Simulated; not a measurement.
Computed results, one entry a study.

## Simulated STM of 1T-MnBr2, 2 layers, AB

The cell holds 6 atoms: 4 Br and 2 Mn. Cell: a = 3.848 Å, b = 3.848 Å, c = 26.365 Å, α = 90.0°, β = 90.0°, γ = 120.0°. Vacuum lies along c.

```xyz
6
Lattice="3.8479 0.0000 0.0000 -1.9239 3.3324 0.0000 0.0000 0.0000 26.3645" Properties=species:S:1:pos:R:3
Br    1.9239    1.1108    8.5000
Mn    0.0000    0.0000   10.0138
Br    0.0000    2.2216   11.5247
Br    0.0000    0.0000   14.8398
Mn    0.0000    2.2216   16.3507
Br    1.9239    1.1108   17.8645
```

* method: plane-wave DFT, r2SCAN-D4, built-in PAW; Tersoff-Hamann images (and 1 further level or step)
* program: unnamed code
* settings of one run: cutoff 500 eV, 18×18×1 k-mesh, smearing width 0.05 eV, collinear spin, surface 1T-MnBr2, 2 layers, AB, biases (-0.8, -2, -3, 0.8, 2, 3) V, heights (2.5, 4) Å, starting moments 0.09 4.52 0.09 0.09 4.52 0.09 μB
* cost: 4 runs, 7.2 min in all on 4 threads of Arm Neoverse V2, shared host (the runs of this entry)
* notes: The run is spin-polarised, with a total moment of 0.00 μB a cell (absolute 9.99). The program’s warnings: seeded moment not kept, stability check not made and xc potential rough in thin density. Spin-orbit coupling is left out.
* ionisation energy, upper face: 6.50 eV
* filled states, sample bias -2 V, setpoint the mean density at 2.5 Å: corrugation 0.65 Å, highest over Br
* filled states, sample bias -2 V, setpoint the mean density at 4 Å: corrugation 0.30 Å, highest over Br
* filled states, sample bias -3 V, setpoint the mean density at 2.5 Å: corrugation 0.66 Å, highest over Br
* filled states, sample bias -3 V, setpoint the mean density at 4 Å: corrugation 0.25 Å, highest over Br
* empty states, sample bias +2 V, setpoint the mean density at 2.5 Å: corrugation 0.94 Å, highest over Br
* empty states, sample bias +2 V, setpoint the mean density at 4 Å: corrugation 0.26 Å, highest over Br
* empty states, sample bias +3 V, setpoint the mean density at 2.5 Å: corrugation 0.36 Å, highest over Br
* empty states, sample bias +3 V, setpoint the mean density at 4 Å: corrugation 0.089 Å, highest over Br

The bright spots lie over Br in the filled states and over Br in the empty states, with corrugations from 0.089 to 0.94 Å. Between 3 and 5 Å the density falls as exp(−2κz) with κ from 0.94 to 1.51 Å⁻¹, so the current drops by a factor of 6.5 to 21 per ångström.

[Logs are printed without paths, hosts, clocks, repeated set-up lines and the standing remarks that a program may print on its own settings, such as how far it seeks lower states.]

[Hosts, paths, dates, database ids (printed as entryN), source tags and the programs' standing remarks are cut or masked in the printed files.]
